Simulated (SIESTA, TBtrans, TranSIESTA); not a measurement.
# 3 Ti atoms in a Pd chain (relaxed at zero bias, lead layers held): electron transport, part 3 of 4

Which level of theory is enough for the transmission of 3 Ti atoms in a Pd chain (relaxed at zero bias, lead layers held)? The current runs along the third cell vector; the first and last atoms are layers of the leads.

SIESTA 5.4.2, TranSIESTA 5.4.2 and TBtrans 5.4.2; PBE, numerical atomic orbitals (DZP), PseudoDojo norm-conserving files converted to PSML; other levels are named step by step (the session's first sound run).

So far, transmission at the Fermi level: step 5 (transmission at zero bias, case PBE, DZP) 1.27. Also open channels of the lead: step 5 4.00.

In doubt: a PseudoDojo file used here is known to give poor structures and forces, which bears on pressures, cells, forces and phonons.

### 6. Self-consistent junction, 0 V, case basis TZP

This step: PBE, numerical atomic orbitals (TZP), PseudoDojo norm-conserving files converted to PSML; open system by non-equilibrium Green functions (TranSIESTA 5.4.2).

Changed here: basis TZP. A smaller basis is cheaper as a rule and a larger one more complete; the conductance shows what that is worth. The electrode was run again at this level first.

Contents of DEV.fdf:

```
SystemLabel DEV
NumberOfAtoms 13
NumberOfSpecies 2
%block ChemicalSpeciesLabel
  1 46 Pd
  2 22 Ti
%endblock ChemicalSpeciesLabel
LatticeConstant 1.0 Ang
%block LatticeVectors
  9.000000 0.000000 0.000000
  0.000000 9.000000 0.000000
  0.000000 0.000000 31.781200
%endblock LatticeVectors
AtomicCoordinatesFormat Ang
%block AtomicCoordinatesAndAtomicSpecies
  4.500000 4.500000 1.250000 1
  4.500000 4.500000 3.750000 1
  4.500000 4.500000 6.250000 1
  4.500000 4.500000 8.794069 1
  4.500000 4.500000 11.369041 1
  4.500000 4.500000 13.607926 2
  4.500000 4.500000 15.890590 2
  4.500000 4.500000 18.173273 2
  4.500000 4.500000 20.412152 1
  4.500000 4.500000 22.987138 1
  4.500000 4.500000 25.531200 1
  4.500000 4.500000 28.031200 1
  4.500000 4.500000 30.531200 1
%endblock AtomicCoordinatesAndAtomicSpecies
XC.Functional GGA
XC.Authors PBE
PAO.BasisSize TZP
PAO.EnergyShift 0.01 Ry
PAO.SplitNorm 0.15
Mesh.Cutoff 300 Ry
ElectronicTemperature 300 K
Spin non-polarized
MaxSCFIterations 200
SCF.MustConverge true
SCF.DM.Tolerance 0.002
SCF.H.Tolerance 0.03 eV
TS.SCF.DM.Tolerance 0.0001
TS.SCF.H.Tolerance 2.205e-04 Ry
SCF.Mixer.Method Pulay
SCF.Mixer.Weight 0.1
SCF.Mixer.History 10
WriteMullikenPop 1
%block kgrid.MonkhorstPack
  1 0 0 0.0
  0 1 0 0.0
  0 0 5 0.0
%endblock kgrid.MonkhorstPack
%block TS.Elecs
  Left
  Right
%endblock TS.Elecs
%block TS.Elec.Left
  HS ELEC.TSHS
  DM-init bulk
  chemical-potential Left
  semi-inf-direction -A3
  electrode-position 1
  bulk true
  Eta 0.0001 eV
  Out-of-core true
  tbt.Out-of-core false
%endblock TS.Elec.Left
%block TS.Elec.Right
  HS ELEC.TSHS
  DM-init bulk
  chemical-potential Right
  semi-inf-direction +A3
  electrode-position end -1
  bulk true
  Eta 0.0001 eV
  Out-of-core true
  tbt.Out-of-core false
%endblock TS.Elec.Right
%block TS.ChemPots
  Left
  Right
%endblock TS.ChemPots
%block TS.ChemPot.Left
  mu V/2
  contour.eq
    begin
      C-Left
      T-Left
    end
%endblock TS.ChemPot.Left
%block TS.Contour.C-Left
  part circle
  from -110.0 eV + V/2 to -10 kT + V/2
  points 40
  method g-legendre
%endblock TS.Contour.C-Left
%block TS.Contour.T-Left
  part tail
  from prev to inf
  points 10
  method g-fermi
%endblock TS.Contour.T-Left
%block TS.ChemPot.Right
  mu -V/2
  contour.eq
    begin
      C-Right
      T-Right
    end
%endblock TS.ChemPot.Right
%block TS.Contour.C-Right
  part circle
  from -110.0 eV - V/2 to -10 kT - V/2
  points 40
  method g-legendre
%endblock TS.Contour.C-Right
%block TS.Contour.T-Right
  part tail
  from prev to inf
  points 10
  method g-fermi
%endblock TS.Contour.T-Right
TS.Elecs.Neglect.Principal true
TS.Contours.Eq.Pole 2.5 eV
%block TS.Contours.nEq
  neq
%endblock TS.Contours.nEq
%block TS.Contour.nEq.neq
  part line
  from -|V|/2 - 5 kT to |V|/2 + 5 kT
  delta 0.02 eV
  method mid-rule
%endblock TS.Contour.nEq.neq
SaveElectrostaticPotential true
DM.UseSaveDM true
SolutionMethod transiesta
TS.Voltage 0 eV
TS.SCF.dQ.Converge false
TS.Contours.nEq.Eta 0.005 eV
```

Launch:

```console
$ OMP_NUM_THREADS=1 mpirun -n 4 siesta DEV.fdf > tzp.scf0.out
```

What it wrote:

```text
[...]
initatomlists: Number of atoms, orbitals, and projectors:     13   325   234
siesta: k-grid: Number of k-points = 3
ts: Voltage                                         =    0.0000 Volts
Attempting to read DM, EDM from TSDE file... Failed...
Attempting to read DM from file... Failed...
InitMesh: MESH = 96 x 96 x 360 = 3317760
[...]
iscf     Eharris(eV)        E_KS(eV)     FreeEng(eV)     dDmax    Ef(eV) dHmax(eV)
[...]
ts-scf:   23   -49321.246409   -49321.253815   -49321.253815  0.000207 -4.815670  0.008855
[...]
ts-q:   107.453    53.478     0.466    53.478     0.467 -0.135E+00
ts-scf:   26   -49321.260325   -49321.261438   -49321.261438  0.000089 -4.815670  0.000134
[...]
SCF Convergence by DM+H criterion
max |DM_out - DM_in|         :     0.0000886346
max |H_out - H_in|      (eV) :     0.0001337045
     Q(TS) - Q(dev)          :    -0.1352986759
SCF cycle converged after 26 iterations
Total charge                  [Q]  :    215.86470
Excess charge                [dQ]  : -1.35299E-01
siesta:         Total =  -41661.238847
siesta:         Fermi =      -4.815670
dhscf: Vacuum level (max, mean) =   -0.014176   -0.477267 eV
Job completed
```

The job ended after 49 s (4 MPI ranks of Arm Neoverse V2, shared host; peak memory 1.3 GiB).

The open region is not held to a fixed charge; it ends 0.14 electron under neutrality, which is much: levels can be shifted.

### 7. T(E) at 0 V, case basis TZP

This step: PBE, numerical atomic orbitals (TZP), PseudoDojo norm-conserving files converted to PSML; open system by non-equilibrium Green functions (TBtrans 5.4.2).

Contents of TBT.fdf:

```
TS.Voltage 0 eV
%block TBT.k
  1 0 0 0.0
  0 1 0 0.0
  0 0 1 0.0
%endblock TBT.k
%block TBT.Contour.line
  from -2.0125 eV to 2.0125 eV
  delta 0.025 eV
  method mid-rule
%endblock TBT.Contour.line
TBT.T.Bulk true
TBT.DOS.Gf true
TBT.T.Eig 3
TBT.Elecs.Eta 0.0001 eV
TBT.DOS.A true
TBT.Current.Orb true
%include DEV.fdf
```

Launch:

```console
$ OMP_NUM_THREADS=1 mpirun -n 4 tbtrans TBT.fdf > tzp.tbt0.out
```

What it wrote:

```text
[set-up: chosen lines alone; mixer, timer, moment and ruler lines and repeats of a warning are left out throughout]
                           *  WELCOME TO TBtrans  *
reinit: Reading from file TBT.fdf
reinit: System Label: DEV
tbt: Number of transport k-points = 1
tbt: Electronic temperature (reference)             =  300.0000 K
tbt: No applied bias
tbt:           >> Electrodes <<
tbt: >> Left
tbt:   Chemical shift                               =    0.000000 eV
tbt:   Electronic temperature                       =  300.000000 K
[...]
tbt:   Electronic temperature                       =  300.000000 K
tbt:   Electrode self-energy imaginary Eta          =  0.1000E-03 eV
ts:              >> TBtrans contour <<
 Left principal cell is perfect!
 Right principal cell is perfect!
Region (7): [A]-device
  [ 4 -- 10 ]
  [ 1 -- 3 ]
  [ 4 -- 6 ]
  [ 11 -- 13 ]
  [ 8 -- 10 ]
Region (3): [TRI] device region
tbt: [memory] sum of electrode and sparse: 1.817 MB
tbt: Estimated file size of DEV.TBT.nc: 11.950 MB
[...]
Currents (ensure entire Fermi function window):
Left -> Right, V [V] / I [A]:  0.00000     V /  0.00000     A
Left -> Right, V [V] / P [W]:  0.00000     V /  0.00000     W
```

Run time: 2.7 s. Hardware: 4 MPI ranks; peak memory 0.19 GiB.

One spin. Transmission against energy, zero at the Fermi level:

```csv
energy (eV),transmission
-2.000,0.181
-1.850,0.949
-1.800,0.521
-1.600,0.00730
-1.400,0.0316
-1.200,0.0887
-1.100,1.06
-1.000,0.844
-0.850,2.24
-0.800,2.05
-0.600,1.17
-0.400,1.74
-0.300,1.86
-0.200,1.70
0.000,1.24
0.200,0.999
0.400,0.938
0.600,0.983
0.800,0.664
1.000,0.0526
1.200,0.383
1.400,0.626
1.600,0.794
1.800,0.879
2.000,0.863
```

The conductance is 1.23 G0, 2.6 % under that of the case PBE, DZP. The largest eigenchannels at the Fermi level pass 0.82, 0.22 and 0.094; of T(E_F) = 1.24, 0.094 runs in channels that were not listed. The density of states has a one-point peak at +0.30 eV that leaves no mark in T(E): a state that the leads don't reach. Once a bias window covers it, its filling is not fixed by the method. By hand: Mott's formula S = −(π²k²T/3e) d ln T/dE has the factor 7.33 µV/K × eV at 300 K; T(−0.05 eV) = 1.338 and T(+0.05 eV) = 1.130 give a slope of -1.69 per eV and S ≈ 12.4 µV/K, against 12.8 from the full integral.

### 8. The junction at zero bias, case periodic cell

This step: PBE, numerical atomic orbitals (DZP), PseudoDojo norm-conserving files converted to PSML; periodic run of the junction (SIESTA 5.4.2).

Changed here: periodic cell. A periodic run needs no contour and no self-energies in its cycle; at zero bias it agrees with the open one where the leads screen well.

Changes to DEV.fdf since step 6:

```diff
@@ -31,3 +31,3 @@
 XC.Authors PBE
-PAO.BasisSize TZP
+PAO.BasisSize DZP
 PAO.EnergyShift 0.01 Ry
@@ -39,6 +39,4 @@
 SCF.MustConverge true
-SCF.DM.Tolerance 0.002
-SCF.H.Tolerance 0.03 eV
-TS.SCF.DM.Tolerance 0.0001
-TS.SCF.H.Tolerance 2.205e-04 Ry
+SCF.DM.Tolerance 0.0001
+SCF.H.Tolerance 0.001 eV
 SCF.Mixer.Method Pulay
@@ -135,5 +133,3 @@
 DM.UseSaveDM true
-SolutionMethod transiesta
-TS.Voltage 0 eV
-TS.SCF.dQ.Converge false
-TS.Contours.nEq.Eta 0.005 eV
+SolutionMethod diagon
+TS.HS.Save true
```

Launch:

```console
$ OMP_NUM_THREADS=1 mpirun -n 4 siesta DEV.fdf > periodic.scf0.out
```

What it wrote:

```text
[...]
initatomlists: Number of atoms, orbitals, and projectors:     13   247   234
siesta: k-grid: Number of k-points = 3
Attempting to read DM from file... Failed...
InitMesh: MESH = 96 x 96 x 360 = 3317760
[...]
iscf     Eharris(eV)        E_KS(eV)     FreeEng(eV)     dDmax    Ef(eV) dHmax(eV)
[...]
scf:   28   -41660.273773   -41660.273779   -41660.418377  0.000073 -4.346838  0.005767
   scf:   29   -41660.273791   -41660.273785   -41660.418379  0.000170 -4.346875  0.002974
   scf:   30   -41660.273797   -41660.273791   -41660.418379  0.000070 -4.346895  0.001174
   scf:   31   -41660.273785   -41660.273788   -41660.418379  0.000026 -4.346895  0.000410
[...]
SCF Convergence by DM+H criterion
max |DM_out - DM_in|         :     0.0000264309
max |H_out - H_in|      (eV) :     0.0004104935
SCF cycle converged after 31 iterations
siesta:         Total =  -41660.273788
siesta:         Fermi =      -4.346895
dhscf: Vacuum level (max, mean) =    0.453265   -0.027278 eV
Job completed
```

The job ended after 29 s (4 MPI ranks; peak memory 1.2 GiB).

Counted from each run's Fermi level, the end layer's on-site energies lie 0.035 eV from those of the bulk electrode, a small step on average.

### 9. Transmission at zero bias, case periodic cell

This step: PBE, numerical atomic orbitals (DZP), PseudoDojo norm-conserving files converted to PSML; Hamiltonian of the periodic cell between leads' self-energies (TBtrans 5.4.2).

Changes to TBT.fdf since step 7:

```diff
@@ -1,2 +1,3 @@
 TS.Voltage 0 eV
+TBT.HS DEV.TSHS
 %block TBT.k
```

Launch:

```console
$ OMP_NUM_THREADS=1 mpirun -n 4 tbtrans TBT.fdf > periodic.tbt0.out
```

What it wrote:

```text
[set-up: chosen lines alone; mixer, timer, moment and ruler lines and repeats of a warning are left out throughout]
                           *  WELCOME TO TBtrans  *
reinit: Reading from file TBT.fdf
reinit: System Label: DEV
tbt: Number of transport k-points = 1
tbt: Electronic temperature (reference)             =  300.0000 K
tbt: No applied bias
tbt:           >> Electrodes <<
tbt: >> Left
tbt:   Chemical shift                               =    0.000000 eV
tbt:   Electronic temperature                       =  300.000000 K
[...]
tbt:   Chemical shift                               =    0.000000 eV
tbt:   Electronic temperature                       =  300.000000 K
tbt:   Electrode self-energy imaginary Eta          =  0.1000E-03 eV
ts:              >> TBtrans contour <<
 Left principal cell is perfect!
 Right principal cell is perfect!
Region (7): [A]-device
  [ 4 -- 10 ]
  [ 1 -- 3 ]
  [ 4 -- 6 ]
  [ 11 -- 13 ]
  [ 8 -- 10 ]
Region (3): [TRI] device region
tbt: [memory] sum of electrode and sparse: 1.049 MB
tbt: Estimated file size of DEV.TBT.nc: 7.020 MB
[...]
Currents (ensure entire Fermi function window):
Left -> Right, V [V] / I [A]:  0.00000     V /  0.00000     A
Left -> Right, V [V] / P [W]:  0.00000     V /  0.00000     W
```

Wall time 1.6 s (4 MPI ranks); peak memory 0.19 GiB.

One spin. Table of transmission by energy, zero at the Fermi level:

energy (eV), transmission and a bar:
```
   -2.000       0.23 ###
   -1.900       0.72 ##########
   -1.875       0.96 #############
   -1.800       0.27 ###
   -1.700       0.02 
   -1.600       0.01 
   -1.500       0.02 
   -1.400       0.04 
   -1.300       0.06 #
   -1.200       0.11 #
   -1.100       1.07 ##############
   -1.000       0.95 #############
   -0.900       1.96 ##########################
   -0.850       2.26 ##############################
   -0.800       2.10 ############################
   -0.700       1.50 ####################
   -0.600       1.21 ################
   -0.500       1.54 ####################
   -0.400       1.70 #######################
   -0.300       1.61 #####################
   -0.200       1.48 ####################
   -0.100       1.35 ##################
    0.000       1.21 ################
    0.100       1.03 ##############
    0.200       1.00 #############
    0.300       0.97 #############
    0.400       0.97 #############
    0.500       0.98 #############
    0.600       1.00 #############
    0.700       0.96 #############
    0.800       0.64 ########
    0.900       0.09 #
    1.000       0.03 
    1.100       0.21 ###
    1.200       0.39 #####
    1.300       0.54 #######
    1.400       0.67 #########
    1.500       0.76 ##########
    1.600       0.83 ###########
    1.700       0.87 ############
    1.800       0.89 ############
    1.900       0.89 ############
    2.000       0.86 ###########
```

The conductance is 1.20 G0, 4.9 % under that of the case PBE, DZP. The largest eigenchannels at the Fermi level pass 0.84, 0.22 and 0.074; of T(E_F) = 1.21, 0.074 runs in channels that were not listed.

### 10. Self-consistent junction, 0 V

This step: PBE, numerical atomic orbitals (TZP), PseudoDojo norm-conserving files converted to PSML; open system by non-equilibrium Green functions (TranSIESTA 5.4.2).

Changed here: basis TZP, energy shift 0.002 Ry. A smaller basis is cheaper as a rule and a larger one more complete; the conductance shows what that is worth. The electrode was run again at this level first.

Changes to DEV.fdf since step 8:

```diff
@@ -31,4 +31,4 @@
 XC.Authors PBE
-PAO.BasisSize DZP
-PAO.EnergyShift 0.01 Ry
+PAO.BasisSize TZP
+PAO.EnergyShift 0.002 Ry
 PAO.SplitNorm 0.15
@@ -39,4 +39,6 @@
 SCF.MustConverge true
-SCF.DM.Tolerance 0.0001
-SCF.H.Tolerance 0.001 eV
+SCF.DM.Tolerance 0.002
+SCF.H.Tolerance 0.03 eV
+TS.SCF.DM.Tolerance 0.0001
+TS.SCF.H.Tolerance 2.205e-04 Ry
 SCF.Mixer.Method Pulay
@@ -133,3 +135,5 @@
 DM.UseSaveDM true
-SolutionMethod diagon
-TS.HS.Save true
+SolutionMethod transiesta
+TS.Voltage 0 eV
+TS.SCF.dQ.Converge false
+TS.Contours.nEq.Eta 0.005 eV
```

Launch:

```console
$ OMP_NUM_THREADS=1 mpirun -n 4 siesta DEV.fdf > long.scf0.out
```

What it wrote:

```text
[set-up: chosen lines alone; mixer, timer, moment and ruler lines and repeats of a warning are left out throughout]
                           *  WELCOME TO SIESTA  *
reinit: Reading from file DEV.fdf
reinit: System Label: DEV
Semicore shell(s) with  8 electrons included in the valence for Pd
Semicore shell(s) with  8 electrons included in the valence for Ti
# WARNING: This information might be incomplete!
siesta: System type = bulk
initatomlists: Number of atoms, orbitals, and projectors:     13   325   234
redata: Spin configuration                          = none
redata: Mesh Cutoff                                 =   300.0000 Ry
redata: Max. number of SCF Iter                     =      200
Total number of electrons:   216.000000
siesta: k-grid: Number of k-points = 3
ts: Voltage                                         =    0.0000 Volts
ts: Electronic temperature                          =  300.000000 K
ts: Solution method                                 =    BTD
ts:           >> Electrodes <<
ts: >> Left
ts:   Semi-infinite direction for electrode         = negative wrt. E3
ts:   Chemical shift                                =    0.000000 eV
ts:   Electronic temperature                        =  300.000000 K
ts:   Bulk H, S in electrode region                 =    T
ts: >> Right
ts:   Semi-infinite direction for electrode         = positive wrt. E3
ts:   Chemical shift                                =    0.000000 eV
ts:   Electronic temperature                        =  300.000000 K
ts:   Bulk H, S in electrode region                 =    T
ts:            >> Residual contour <<
ts:    Number of poles                              =   16
ts:          >> Equilibrium contour <<
 Left principal cell is extending out with 16 elements:
    Atom 3 connects with atom 1
    Orbital 59 connects with orbital 9
    Hamiltonian value: |H(59,1359)|@R=2 =  0.441E-05 eV
    Overlap          :  S(59,1359)|@R=2 =   0.00
 Right principal cell is extending out with 16 elements:
    Atom 1 connects with atom 3
    Orbital 9 connects with orbital 59
    Hamiltonian value: |H(9,2084)|@R=-2 =  0.441E-05 eV
    Overlap          :  S(9,2084)|@R=-2 =   0.00
Attempting to read DM, EDM from TSDE file... Failed...
Attempting to read DM from file... Failed...
transiesta: Initialization run using siesta
InitMesh: MESH = 96 x 96 x 360 = 3317760
InitMesh: Mesh cutoff (required, used) =   300.000   314.456 Ry
[...]
iscf     Eharris(eV)        E_KS(eV)     FreeEng(eV)     dDmax    Ef(eV) dHmax(eV)
   scf:    1   -40736.971805   -41378.817797   -41378.903207  1.910554 -6.288199 93.583390
   scf:    2   -16133.310056   -34023.804375   -34023.879677  1.667028 -8.302573533.937536
   scf:    3   -41625.417184   -41629.837665   -41629.935256  1.473313 -6.721496 31.966167
   scf:    4   -41648.100734   -41655.592191   -41655.705168  0.626858 -6.565098 15.131622
   scf:    5   -40954.233274   -41417.061583   -41417.191779  0.656423 -6.320610 97.655641
[... further lines left out ...]
ts-scf:  198   -10002.954586   -46274.470201   -46274.470201193.039571 -5.338261235.191391
ts-q:   117.390    53.503     2.153    53.503    -7.052  0.399E+01
ts-scf:  199   -49486.497570   -48653.933430   -48653.933430108.435390 -5.338261115.927935
ts-q:   110.561    53.503     1.375    53.503    -0.911  0.253E+01
ts-scf:  200   -49457.931506   -49189.145764   -49189.145764 35.648466 -5.338261 53.042828
SCF_NOT_CONV: SCF did not converge in maximum number of steps (required).
[...]
Stopping Program from Node:    0
```

Elapsed: 4.9 min, on 4 MPI ranks; peak memory 1.4 GiB.

No converged result was reached; the numbers in the log don't describe the system.

The cycle did not settle within its cap; gentler mixing or a higher electronic temperature are the usual first tries.

### 11. The junction at zero bias, case basis SZ

This step: PBE, numerical atomic orbitals (SZ), PseudoDojo norm-conserving files converted to PSML; open system by non-equilibrium Green functions (TranSIESTA 5.4.2).

Changed here: basis SZ. A smaller basis is cheaper as a rule and a larger one more complete; the conductance shows what that is worth. The electrode was run again at this level first.

Changes to DEV.fdf since step 10:

```diff
@@ -31,4 +31,4 @@
 XC.Authors PBE
-PAO.BasisSize TZP
-PAO.EnergyShift 0.002 Ry
+PAO.BasisSize SZ
+PAO.EnergyShift 0.01 Ry
 PAO.SplitNorm 0.15
```

Launch:

```console
$ OMP_NUM_THREADS=1 mpirun -n 4 siesta DEV.fdf > sz.scf0.out
```

What it wrote:

```text
[...]
initatomlists: Number of atoms, orbitals, and projectors:     13   130   234
siesta: k-grid: Number of k-points = 3
ts: Voltage                                         =    0.0000 Volts
Attempting to read DM, EDM from TSDE file... Failed...
Attempting to read DM from file... Failed...
InitMesh: MESH = 96 x 96 x 360 = 3317760
[...]
iscf     Eharris(eV)        E_KS(eV)     FreeEng(eV)     dDmax    Ef(eV) dHmax(eV)
[...]
ts-scf:   13   -49336.751946   -49336.757368   -49336.757368  0.000433 -4.431814  0.063977
[...]
ts-q:   107.522    53.694     0.315    53.694     0.315 -0.154E+00
ts-scf:   16   -49336.740428   -49336.741719   -49336.741719  0.000074 -4.431814  0.001186
[...]
SCF Convergence by DM+H criterion
max |DM_out - DM_in|         :     0.0000737751
max |H_out - H_in|      (eV) :     0.0011862618
     Q(TS) - Q(dev)          :    -0.1535156692
SCF cycle converged after 16 iterations
Total charge                  [Q]  :    215.84648
Excess charge                [dQ]  : -1.53516E-01
siesta:         Total =  -41645.936077
siesta:         Fermi =      -4.431814
dhscf: Vacuum level (max, mean) =   -0.003224   -0.830918 eV
Job completed
```

Wall time 29 s (4 MPI ranks); peak memory 1 GiB.

The open region is not held to a fixed charge; it ends 0.15 electron under neutrality, which is much: levels can be shifted.

[end of part 3 of 4]

[Logs are printed without paths, hosts, clocks, repeated set-up lines and the standing remarks that a program may print on its own settings, such as how far it seeks lower states.]

[Hosts, paths, dates, database ids (printed as entryN), source tags and the programs' standing remarks are cut or masked in the printed files.]

[The hand estimate by Mott's formula is printed only where it lies within 25 % of the full integral.]
